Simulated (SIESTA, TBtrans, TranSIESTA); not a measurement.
# Transport through C2 chain between two Fe chains, part 3 of 5

How much does the conductance of C2 chain between two Fe chains change when one lead's moments are turned? The current runs along the third cell vector; the first and last atoms are layers of the leads.

SIESTA 5.4.2, TranSIESTA 5.4.2 and TBtrans 5.4.2; LDA, numerical atomic orbitals (DZP), PseudoDojo norm-conserving files converted to PSML; Green functions with half-infinite leads (the session's first sound run).

So far. Step 2 (The electrode): SIESTA lists orbital radii in bohr. The longest on the lead's atoms, 6.52 bohr, is 3.45 Å, so two such orbitals overlap up to 6.90 Å; the nearest atoms of layers two apart are 11.30 Å apart. The projectors of the pseudopotentials let the Hamiltonian reach a little farther than the overlap. Step 3 (The junction at zero bias, case parallel): The open region is not held to a fixed charge; it ends 0.022 electron over neutrality, which is small.

### Step 4. Transmission at zero bias, case parallel

This step: LDA, numerical atomic orbitals (DZP), PseudoDojo norm-conserving files converted to PSML; open system by non-equilibrium Green functions (TBtrans 5.4.2).

T(E) comes from the Green function of the saved Hamiltonian with both leads attached, energy by energy.

TBT.fdf reads:

```
TS.Voltage 0 eV
%block TBT.k
  1 0 0 0.0
  0 1 0 0.0
  0 0 1 0.0
%endblock TBT.k
%block TBT.Contour.line
  from -2.0125 eV to 2.0125 eV
  delta 0.025 eV
  method mid-rule
%endblock TBT.Contour.line
TBT.T.Bulk true
TBT.DOS.Gf true
TBT.T.Eig 3
TBT.Elecs.Eta 0.0001 eV
TBT.DOS.A true
TBT.Current.Orb true
%include DEV.fdf
```

Started as:

```bash
OMP_NUM_THREADS=1 mpirun -n 4 tbtrans TBT.fdf > parallel.tbt0.out
```

The program printed:

```text
[set-up: chosen lines alone; mixer, timer, moment and ruler lines and repeats of a warning are left out throughout]
                           *  WELCOME TO TBtrans  *
reinit: Reading from file TBT.fdf
reinit: System Label: DEV
tbt: Number of transport k-points = 1
tbt: Electronic temperature (reference)             =  300.0000 K
tbt: No applied bias
tbt:           >> Electrodes <<
tbt: >> Left
tbt:   Chemical shift                               =    0.000000 eV
tbt:   Electronic temperature                       =  300.000000 K
tbt:   Electrode self-energy imaginary Eta          =  0.1000E-03 eV
tbt: >> Right
tbt:   Chemical shift                               =    0.000000 eV
tbt:   Electronic temperature                       =  300.000000 K
tbt:   Electrode self-energy imaginary Eta          =  0.1000E-03 eV
ts:              >> TBtrans contour <<
 Left principal cell is perfect!
 Right principal cell is perfect!
Region (6): [A]-device
  [ 5 -- 10 ]
  [ 1 -- 4 ]
  [ 5 -- 7 ]
  [ 11 -- 14 ]
  [ 8 -- 10 ]
Region (3): [TRI] device region
tbt: [memory] sum of electrode and sparse: 1.009 MB
tbt: Estimated file size of DEV.TBT_UP.nc: 4.666 MB
[...]
Currents (ensure entire Fermi function window):
Left -> Right, V [V] / I [A]:  0.00000     V /  0.00000     A
Left -> Right, V [V] / P [W]:  0.00000     V /  0.00000     W
[...]
tbt: Estimated file size of DEV.TBT_DN.nc: 4.666 MB
[...]
Currents (ensure entire Fermi function window):
Left -> Right, V [V] / I [A]:  0.00000     V /  0.00000     A
Left -> Right, V [V] / P [W]:  0.00000     V /  0.00000     W
```

Elapsed: 7.8 s, on 4 MPI ranks of Arm Neoverse N1, shared host; peak memory 0.18 GiB.

This step gave:

```
transmission of spin up   : 0.1010
transmission of spin down : 2.107
open channels, spin up    : 0.9998
open channels, spin down  : 3.998
conductance               : 1.104 G₀
thermopower               : 0.4386 μV/K
```

Each spin. The transmission by energy, zero at the Fermi level:

```tsv
energy (eV)	up	down
-2.000	1.55	0.0397
-1.900	1.53	0.0383
-1.800	1.51	0.0368
-1.700	1.48	0.0351
-1.600	1.44	0.0332
-1.500	1.39	0.0311
-1.400	1.32	0.0288
-1.300	1.20	0.0262
-1.200	1.00	0.0231
-1.100	0.646	0.0196
-1.000	0.463	1.27
-0.900	0.348	1.74
-0.800	0.274	1.89
-0.700	0.224	1.97
-0.600	0.190	2.02
-0.500	0.165	2.06
-0.400	0.146	2.08
-0.300	0.131	2.10
-0.200	0.119	2.11
-0.100	0.109	2.11
0.000	0.101	2.11
0.100	0.0940	2.10
0.200	0.0879	2.08
0.300	0.0826	2.06
0.400	0.0778	2.04
0.500	0.0734	2.01
0.600	0.0694	1.97
0.700	0.0657	1.93
0.800	0.0623	1.89
0.900	0.0590	1.83
1.000	0.0560	1.78
1.100	0.0530	1.71
1.200	0.205	1.65
1.300	0.363	1.57
1.400	0.504	1.48
1.500	0.632	1.37
1.600	0.752	1.18
1.700	0.865	0.0791
1.800	0.973	1.46
1.900	1.08	1.38
2.000	1.17	1.33
```

Mulliken DOS an atom, spin up over height of the atomic layer and energy from the Fermi level.

Values in states/eV, 22 rows by 6 columns, each cell a mean:
```
0.54 0.39 0.09 0.09 0.39 0.54
0.54 0.37 0.09 0.09 0.37 0.54
0.53 0.33 0.08 0.08 0.33 0.53
0.48 0.29 0.07 0.07 0.29 0.48
0.30 0.19 0.05 0.05 0.19 0.30
0.08 0.09 0.02 0.02 0.09 0.08
0.08 0.09 0.02 0.02 0.09 0.08
0.08 0.09 0.03 0.03 0.09 0.08
0.08 0.09 0.03 0.03 0.09 0.08
0.08 0.09 0.03 0.03 0.09 0.08
0.09 0.09 0.03 0.03 0.09 0.09
0.09 0.10 0.03 0.03 0.10 0.09
0.10 0.10 0.04 0.04 0.10 0.10
0.12 0.11 0.04 0.04 0.11 0.12
0.14 0.12 0.05 0.05 0.12 0.14
0.19 0.16 0.06 0.06 0.16 0.19
0.32 0.27 0.07 0.07 0.27 0.32
1.03 0.65 0.16 0.16 0.65 1.03
1.02 0.78 0.20 0.20 0.78 1.02
0.86 0.82 0.20 0.20 0.82 0.86
0.81 0.86 0.19 0.19 0.86 0.81
0.91 0.89 0.19 0.19 0.89 0.91
```
Columns: height of the atomic layer (Å) from 10.2 to 19.3 (not evenly spaced); rows upwards: energy from the Fermi level (eV) from -2 to 2.

Mulliken DOS an atom, spin down over height of the atomic layer and energy from the Fermi level.

Ten even steps from '_' (0.0 states/eV) to '@' (7.4 states/eV), each cell a mean:
```
____________
____________
____________
..________..
..________..
....____....
....____....
....____....
%%::____::%%
--++____++--
++@@____@@++
....____....
....____....
....____....
::..____..::
::..____..::
..________..
____________
____________
____________
____________
____________
```
Columns: height of the atomic layer (Å) from 10.2 to 19.3 (not evenly spaced); rows upwards: energy from the Fermi level (eV) from -2 to 2.

Each spin. The open channels of the lead by energy, zero at the Fermi level:

```tsv
energy (eV)	up	down
-2.000	4.00	1.000
-1.800	4.00	1.000
-1.600	4.00	1.000
-1.400	4.00	1.000
-1.200	3.99	1.000
-1.000	1.000	2.99
-0.800	1.000	4.00
-0.600	1.000	4.00
-0.400	1.000	4.00
-0.200	1.000	4.00
0.000	1.000	4.00
0.200	1.000	5.99
0.400	1.000	5.99
0.600	1.000	4.00
0.800	1.000	4.00
1.000	1.000	4.00
1.200	3.00	4.00
1.400	3.00	4.00
1.600	3.00	3.00
1.800	3.00	3.00
2.000	3.00	3.00
```

The density of states has structure finer than the step of the table below, so its rows give means over 0.1 eV, whole bins alone (the curve runs from -2 to 2 eV). Peaks (eV: height): up -1.23: 4.18; down 0.07: 47.1, 0.50: 22.2.

Each spin; device region. Density of states against energy, zero at the Fermi level; means over each step; values in states/eV:

```tsv
energy (eV)	up	down
-1.9	3.91	0.455
-1.8	3.77	0.458
-1.7	3.71	0.461
-1.6	3.72	0.465
-1.5	3.81	0.469
-1.4	3.96	0.476
-1.3	4.12	0.484
-1.2	4.08	0.504
-1.1	2.09	0.826
-1.0	1.24	3.80
-0.9	0.992	4.90
-0.8	0.769	5.30
-0.7	0.663	5.35
-0.6	0.593	5.27
-0.5	0.544	5.10
-0.4	0.509	4.87
-0.3	0.482	4.60
-0.2	0.462	4.31
-0.1	0.446	4.04
0.0	0.434	8.23
0.1	0.424	33.7
0.2	0.415	12.8
0.3	0.408	12.3
0.4	0.402	16.9
0.5	0.397	18.2
0.6	0.393	3.53
0.7	0.389	3.65
0.8	0.386	3.79
0.9	0.383	3.96
1.0	0.381	4.12
1.1	0.514	4.26
1.2	1.19	4.36
1.3	1.51	4.35
1.4	1.70	4.13
1.5	1.83	3.36
1.6	1.92	1.82
1.7	1.98	1.49
1.8	2.02	2.00
1.9	2.04	1.87
```

The eigenchannel transmission by energy, zero at the Fermi level:

```tsv
energy (eV)	channel 1 up	channel 2 up	channel 3 up	channel 1 down	channel 2 down	channel 3 down
-2.0000	0.585	0.585	0.382	0.0397	1.6e-13	9.5e-14
-1.7500	0.536	0.536	0.425	0.0359	6.8e-13	6.8e-13
-1.5000	0.469	0.469	0.456	0.0311	1.2e-11	1.2e-11
-1.2500	0.542	0.288	0.288	0.0247	2.3e-9	2.3e-9
-1.0000	0.463	9.4e-8	9.4e-8	0.627	0.627	0.0149
-0.7500	0.247	2.6e-9	2.6e-9	0.946	0.946	0.0452
-0.5000	0.165	1.4e-10	1.4e-10	0.991	0.991	0.0733
-0.2500	0.125	3.6e-11	3.6e-11	1.000	1.000	0.102
0.0000	0.101	1.8e-11	1.8e-11	0.990	0.990	0.126
0.2500	0.0852	1.7e-11	1.7e-11	0.966	0.966	0.142
0.5000	0.0734	2.8e-11	2.8e-11	0.929	0.929	0.152
0.7500	0.0640	9.5e-11	9.5e-11	0.876	0.876	0.158
1.0000	0.0560	1.5e-9	1.5e-9	0.809	0.809	0.159
1.2500	0.119	0.119	0.0488	0.730	0.730	0.149
1.5000	0.295	0.295	0.0421	0.633	0.633	0.105
1.7500	0.442	0.442	0.0357	0.0650	6.6e-5	6.6e-5
2.0000	0.572	0.572	0.0292	0.635	0.635	0.0577
```

The conductance is 1.10 G0. By hand: With G0 = 2e²/h = 77.48 µS, G = 1.10 × 77.48 µS = 85.5 µS, a resistance of 11.7 kΩ.

### Step 5. The open system under bias, case parallel

This step: LDA, numerical atomic orbitals (DZP), PseudoDojo norm-conserving files converted to PSML; open system by non-equilibrium Green functions (TranSIESTA 5.4.2).

Moments parallel. The lower lead's level is set to +0.1 eV and the upper one's to -0.1 eV. The run starts from the density of the voltage before, since a large jump in bias often fails to converge.

DEV.fdf reads:

```
SystemLabel DEV
NumberOfAtoms 14
NumberOfSpecies 2
%block ChemicalSpeciesLabel
  1 26 Fe
  2 6 C
%endblock ChemicalSpeciesLabel
LatticeConstant 1.0 Ang
%block LatticeVectors
  9.000000 0.000000 0.000000
  0.000000 9.000000 0.000000
  0.000000 0.000000 29.500400
%endblock LatticeVectors
AtomicCoordinatesFormat Ang
%block AtomicCoordinatesAndAtomicSpecies
  4.500000 4.500000 1.130000 1
  4.500000 4.500000 3.390000 1
  4.500000 4.500000 5.650000 1
  4.500000 4.500000 7.910000 1
  4.500000 4.500000 10.170000 1
  4.500000 4.500000 12.430000 1
  4.500000 4.500000 14.135200 2
  4.500000 4.500000 15.365200 2
  4.500000 4.500000 17.070400 1
  4.500000 4.500000 19.330400 1
  4.500000 4.500000 21.590400 1
  4.500000 4.500000 23.850400 1
  4.500000 4.500000 26.110400 1
  4.500000 4.500000 28.370400 1
%endblock AtomicCoordinatesAndAtomicSpecies
%block DM.InitSpin
  1 3.00
  2 3.00
  3 3.00
  4 3.00
  5 3.00
  6 3.00
  9 3.00
  10 3.00
  11 3.00
  12 3.00
  13 3.00
  14 3.00
%endblock DM.InitSpin
XC.Functional LDA
XC.Authors PW92
PAO.BasisSize DZP
PAO.EnergyShift 0.01 Ry
PAO.SplitNorm 0.15
Mesh.Cutoff 300 Ry
ElectronicTemperature 300 K
Spin polarized
MaxSCFIterations 120
SCF.MustConverge true
SCF.DM.Tolerance 0.002
SCF.H.Tolerance 0.03 eV
TS.SCF.DM.Tolerance 0.0001
TS.SCF.H.Tolerance 3.675e-04 Ry
SCF.Mixer.Method Pulay
SCF.Mixer.Weight 0.05
SCF.Mixer.History 4
WriteMullikenPop 1
%block kgrid.MonkhorstPack
  1 0 0 0.0
  0 1 0 0.0
  0 0 6 0.0
%endblock kgrid.MonkhorstPack
%block TS.Elecs
  Left
  Right
%endblock TS.Elecs
%block TS.Elec.Left
  HS ELEC.TSHS
  DM-init bulk
  chemical-potential Left
  semi-inf-direction -A3
  electrode-position 1
  bulk true
  Eta 0.0001 eV
  Out-of-core true
  tbt.Out-of-core false
%endblock TS.Elec.Left
%block TS.Elec.Right
  HS ELEC.TSHS
  DM-init bulk
  chemical-potential Right
  semi-inf-direction +A3
  electrode-position end -1
  bulk true
  Eta 0.0001 eV
  Out-of-core true
  tbt.Out-of-core false
%endblock TS.Elec.Right
%block TS.ChemPots
  Left
  Right
%endblock TS.ChemPots
%block TS.ChemPot.Left
  mu V/2
  contour.eq
    begin
      C-Left
      T-Left
    end
%endblock TS.ChemPot.Left
%block TS.Contour.C-Left
  part circle
  from -110.0 eV + V/2 to -10 kT + V/2
  points 40
  method g-legendre
%endblock TS.Contour.C-Left
%block TS.Contour.T-Left
  part tail
  from prev to inf
  points 10
  method g-fermi
%endblock TS.Contour.T-Left
%block TS.ChemPot.Right
  mu -V/2
  contour.eq
    begin
      C-Right
      T-Right
    end
%endblock TS.ChemPot.Right
%block TS.Contour.C-Right
  part circle
  from -110.0 eV - V/2 to -10 kT - V/2
  points 40
  method g-legendre
%endblock TS.Contour.C-Right
%block TS.Contour.T-Right
  part tail
  from prev to inf
  points 10
  method g-fermi
%endblock TS.Contour.T-Right
TS.Elecs.Neglect.Principal true
TS.Contours.Eq.Pole 2.5 eV
%block TS.Contours.nEq
  neq
%endblock TS.Contours.nEq
%block TS.Contour.nEq.neq
  part line
  from -|V|/2 - 5 kT to |V|/2 + 5 kT
  delta 0.02 eV
  method mid-rule
%endblock TS.Contour.nEq.neq
SaveElectrostaticPotential true
DM.UseSaveDM true
SolutionMethod transiesta
TS.Voltage 0.2 eV
TS.SCF.dQ.Converge false
TS.Contours.nEq.Eta 0.005 eV
```

Started as:

```bash
OMP_NUM_THREADS=1 mpirun -n 4 siesta DEV.fdf > parallel.scf0.2.out
```

The program printed:

```text
[set-up: chosen lines alone; mixer, timer, moment and ruler lines and repeats of a warning are left out throughout]
                           *  WELCOME TO SIESTA  *
reinit: Reading from file DEV.fdf
reinit: System Label: DEV
Semicore shell(s) with  8 electrons included in the valence for Fe
# WARNING: This information might be incomplete!
siesta: System type = chain
initatomlists: Number of atoms, orbitals, and projectors:     14   254   232
redata: Spin configuration                          = collinear
redata: Mesh Cutoff                                 =   300.0000 Ry
redata: Max. number of SCF Iter                     =      120
Total number of electrons:   200.000000
siesta: k-grid: Number of k-points = 4
ts: Voltage                                         =    0.2000 Volts
ts: Electronic temperature                          =  300.000000 K
ts: Solution method                                 =    BTD
ts:           >> Electrodes <<
ts: >> Left
ts:   Semi-infinite direction for electrode         = negative wrt. E3
ts:   Chemical shift                                =    0.100000 eV
ts:   Electronic temperature                        =  300.000000 K
ts:   Bulk H, S in electrode region                 =    T
ts: >> Right
ts:   Semi-infinite direction for electrode         = positive wrt. E3
ts:   Chemical shift                                =   -0.100000 eV
ts:   Electronic temperature                        =  300.000000 K
ts:   Bulk H, S in electrode region                 =    T
ts:            >> Residual contour <<
ts:    Number of poles                              =   16
ts:    Number of poles                              =   16
ts:          >> Equilibrium contour <<
ts:         >> non-Equilibrium contour <<
 Left principal cell is perfect!
 Right principal cell is perfect!
Attempting to read DM, EDM from TSDE file... Succeeded...
                     *  WELCOME TO TRANSIESTA  *
InitMesh: MESH = 96 x 96 x 320 = 2949120
InitMesh: Mesh cutoff (required, used) =   300.000   314.456 Ry
[...]
transiesta: Charge distribution, target =    200.00000
Total charge                  [Q]  :    120.40659     79.61593    200.02252
Device                        [D]  :     42.69135     28.81438
Left                          [E1] :    38.50942     24.90561
Left                 / device [C1] :     0.22797      0.32291
Right                         [E2] :    38.50942     24.90561
Right                / device [C2] :     0.22796      0.32291
Other                         [O]  :      0.24046      0.34450
Excess charge                [dQ]  :  2.25212E-02
ts-q:         D        E1        C1        E2        C2         dQ    Qup-Qdn
ts-q:    71.996    63.415     0.571    63.415     0.529  0.512E+00  0.403E+02
[...]
iscf     Eharris(eV)        E_KS(eV)     FreeEng(eV)     dDmax    Ef(eV) dHmax(eV)
ts-scf:    1   -52138.671970   -52143.309644   -52143.309644  0.254485 -3.300854 12.197278
ts-q:    70.334    63.415     0.483    63.415     0.557 -0.121E+01  0.417E+02
ts-scf:    2   -52099.653946   -52132.252571   -52132.252571  0.287273 -3.300854 18.555311
ts-q:    71.260    63.415     0.545    63.415     0.558 -0.222E+00  0.410E+02
ts-scf:    3   -52150.573528   -52142.629638   -52142.629638  0.133357 -3.300854  7.100485
ts-q:    71.211    63.415     0.552    63.415     0.546 -0.276E+00  0.410E+02
ts-scf:    4   -52142.996258   -52142.966766   -52142.966766  0.029660 -3.300854  5.230461
ts-q:    71.264    63.415     0.553    63.415     0.546 -0.222E+00  0.410E+02
ts-scf:    5   -52143.677276   -52143.316212   -52143.316212  0.009577 -3.300854  4.368818
ts-q:    71.800    63.415     0.559    63.415     0.549  0.323E+00  0.405E+02
ts-scf:    6   -52144.787031   -52145.071389   -52145.071389  0.141305 -3.300854  5.734159
[... cut ...]
[...]
ts-q:    71.521    63.415     0.551    63.415     0.551  0.376E-01  0.408E+02
ts-scf:   10   -52144.572312   -52144.538998   -52144.538998  0.004374 -3.300854  0.299466
ts-q:    71.502    63.415     0.551    63.415     0.551  0.188E-01  0.408E+02
ts-scf:   11   -52144.418660   -52144.478582   -52144.478582  0.005674 -3.300854  0.091952
ts-q:    71.505    63.415     0.551    63.415     0.551  0.224E-01  0.408E+02
ts-scf:   12   -52144.494617   -52144.486953   -52144.486953  0.001409 -3.300854  0.019815
ts-q:    71.505    63.415     0.551    63.415     0.551  0.220E-01  0.408E+02
ts-scf:   13   -52144.485181   -52144.486036   -52144.486036  0.000184 -3.300854  0.016117
ts-q:    71.505    63.415     0.551    63.415     0.551  0.219E-01  0.408E+02
ts-scf:   14   -52144.484352   -52144.485188   -52144.485188  0.000340 -3.300854  0.014422
ts-q:    71.505    63.415     0.551    63.415     0.551  0.219E-01  0.408E+02
ts-scf:   15   -52144.485171   -52144.485175   -52144.485175  0.000483 -3.300854  0.009542
ts-q:    71.505    63.415     0.551    63.415     0.551  0.219E-01  0.408E+02
ts-scf:   16   -52144.487563   -52144.486376   -52144.486376  0.000380 -3.300854  0.007497
ts-q:    71.507    63.415     0.551    63.415     0.552  0.239E-01  0.408E+02
ts-scf:   17   -52144.505622   -52144.496155   -52144.496155  0.000685 -3.300854  0.023206
ts-q:    71.505    63.415     0.551    63.415     0.552  0.222E-01  0.408E+02
ts-scf:   18   -52144.480894   -52144.488399   -52144.488399  0.000333 -3.300854  0.005349
ts-q:    71.505    63.415     0.551    63.415     0.552  0.225E-01  0.408E+02
ts-scf:   19   -52144.490990   -52144.489717   -52144.489717  0.000178 -3.300854  0.004676
ts-q:    71.505    63.415     0.551    63.415     0.552  0.225E-01  0.408E+02
ts-scf:   20   -52144.490017   -52144.489871   -52144.489871  0.000097 -3.300854  0.004295
SCF Convergence by DM+H criterion
max |DM_out - DM_in|         :     0.0000974031
max |H_out - H_in|      (eV) :     0.0042948929
     Q(TS) - Q(dev)          :     0.0225223454
SCF cycle converged after 20 iterations
[...]
siesta: E_KS(eV) =           -41149.0673
[...]
Max    3.236652    constrained
[...]
Max    3.236652    constrained
[...]
transiesta: Charge distribution, target =    200.00000
Total charge                  [Q]  :    120.40644     79.61608    200.02252
Device                        [D]  :     42.69148     28.81383
Left                          [E1] :    38.50942     24.90561
Left                 / device [C1] :     0.23236      0.31823
Right                         [E2] :    38.50942     24.90561
Right                / device [C2] :     0.22330      0.32829
Other                         [O]  :      0.24046      0.34450
Excess charge                [dQ]  :  2.25223E-02
[...]
siesta: Final energy (eV):
siesta:  Band Struct. =   -6812.358915
siesta:       Kinetic =   19164.531008
siesta:       Hartree =   34103.657708
siesta:         Edftu =       0.000000
siesta:       Eso     =       0.000000
siesta:    Ext. field =       0.000000
siesta:         Exch. =   -5389.290644
siesta:         Corr. =    -449.028024
siesta:     Bulk bias =       0.000000
siesta:   Exch.-corr. =   -5838.318668
siesta:  Ion-electron =  -88284.014386
siesta:       Ion-ion =    -294.922982
siesta:       Ekinion =       0.000000
siesta: D3 dispersion =       0.000000
siesta:         Total =  -41149.067320
ts:         E-dN  =       0.036855
ts:     Band Stru =   -2331.923337
ts:       Kinetic =    6530.237543
ts:      Ion-elec =  -86645.143472
ts:         Total =  -52144.489871
siesta:         Fermi =      -3.300854
siesta: Atomic forces (eV/Ang):
siesta:      1    0.000000    0.000000   -0.075245
siesta:      2   -0.000000   -0.000000    0.003848
siesta:      3    0.000000    0.000000    0.257736
siesta:      4   -0.000000   -0.000000    0.119003
siesta:      5   -0.000000   -0.000000   -0.811229
siesta:      6   -0.000000   -0.000000   -3.170677
siesta:      7   -0.000000    0.000000   -3.149506
siesta:      8    0.000000   -0.000000    3.236652
siesta:      9    0.000000    0.000000    3.078027
siesta:     10    0.000000   -0.000000    0.636730
siesta:     11    0.000000    0.000000    0.069738
siesta:     12   -0.000000   -0.000000   -0.174927
siesta:     13    0.000000    0.000000   -0.000103
siesta:     14   -0.000000   -0.000000   -0.073868
siesta: ----------------------------------------
siesta:    Tot    0.000000   -0.000000   -0.053820
[...]
WARNING: BASIS_ENTHALPY and BASIS_HARRIS_ENTHALPY files are deprecated. They will be removed in future releases.
[...]
Mulliken Atomic Populations:
Atom #   charge [q] valence [e]      Sz [e]  Species
     1    -0.000000   16.000000    3.374942  Fe
     2    -0.000000   16.000000    3.374942  Fe
     3    -0.002224   16.002224    3.375558  Fe
     4     0.019413   15.980587    3.383412  Fe
     5     0.066478   15.933522    3.455347  Fe
     6     0.122088   15.877912    3.357953  Fe
     7    -0.225031    4.225031    0.072195  C
     8    -0.224820    4.224820    0.088977  C
     9     0.139455   15.860545    3.384679  Fe
    10     0.065432   15.934568    3.423061  Fe
    11     0.017973   15.982027    3.373813  Fe
    12    -0.001287   16.001287    3.375593  Fe
    13     0.000000   16.000000    3.374942  Fe
    14     0.000000   16.000000    3.374942  Fe
-------------------------------------------
 Total    -0.022522               40.790357
[...]
dhscf: Vacuum level (max, mean) =    1.084092    0.182189 eV
[...]
Job completed
Job completed
```

Wall time 30 s (4 MPI ranks); peak memory 1.1 GiB.

This step gave:

| Quantity | Value |
| --- | --- |
| excess charge of the open region | 0.0225 e |

The potential energy less that at 0 V, bias 0.2 V oscillates, so the rows of the table below give means over windows of 1 Å about each position, cut where the curve ends. Its maxima inside the range that stand out by 2 % of the span (Å: eV): 7.7: 0.0988, 10.1: 0.0963, 12.4: 0.124, 18.8: -0.0623, 19.9: -0.0613, 23.9: -0.0893. Its minima: 5.3: 0.0897, 9.5: 0.0615, 10.8: 0.0611, 17.1: -0.115, 19.4: -0.0878, 21.8: -0.0978.

Electrostatic, mean over the points within 1.5 Å of the atoms' projections. Potential energy less that at 0 V, bias 0.2 V against z; means over each step:

```tsv
z (Å)	potential energy less that at 0 V, bias 0.2 V (eV)
0	0.0994
1	0.0975
2	0.0951
3	0.0929
4	0.0910
5	0.0899
6	0.0904
7	0.0949
8	0.0966
9	0.0754
10	0.0770
11	0.0640
12	0.0857
13	0.0662
14	0.0190
15	-0.00335
16	-0.0382
17	-0.0901
18	-0.0680
19	-0.0718
20	-0.0672
21	-0.0887
22	-0.0966
23	-0.0912
24	-0.0895
25	-0.0903
26	-0.0922
27	-0.0944
28	-0.0969
29	-0.0993
```

Mulliken moment by atom:

```tsv
atom	Mulliken moment (μB)
Fe1	3.37
Fe2	3.37
Fe3	3.38
Fe4	3.38
Fe5	3.46
Fe6	3.36
C7	0.07
C8	0.09
Fe9	3.38
Fe10	3.42
Fe11	3.37
Fe12	3.38
Fe13	3.37
Fe14	3.37
```

The open region is not held to a fixed charge; it ends 0.022 electron over neutrality, which is small.

[end of part 3 of 5]

[Logs are printed without paths, hosts, clocks, repeated set-up lines and the standing remarks that a program may print on its own settings, such as how far it seeks lower states.]

[Hosts, paths, dates, database ids (printed as entryN), source tags and the programs' standing remarks are cut or masked in the printed files.]

[The hand estimate by Mott's formula is printed only where it lies within 25 % of the full integral.]
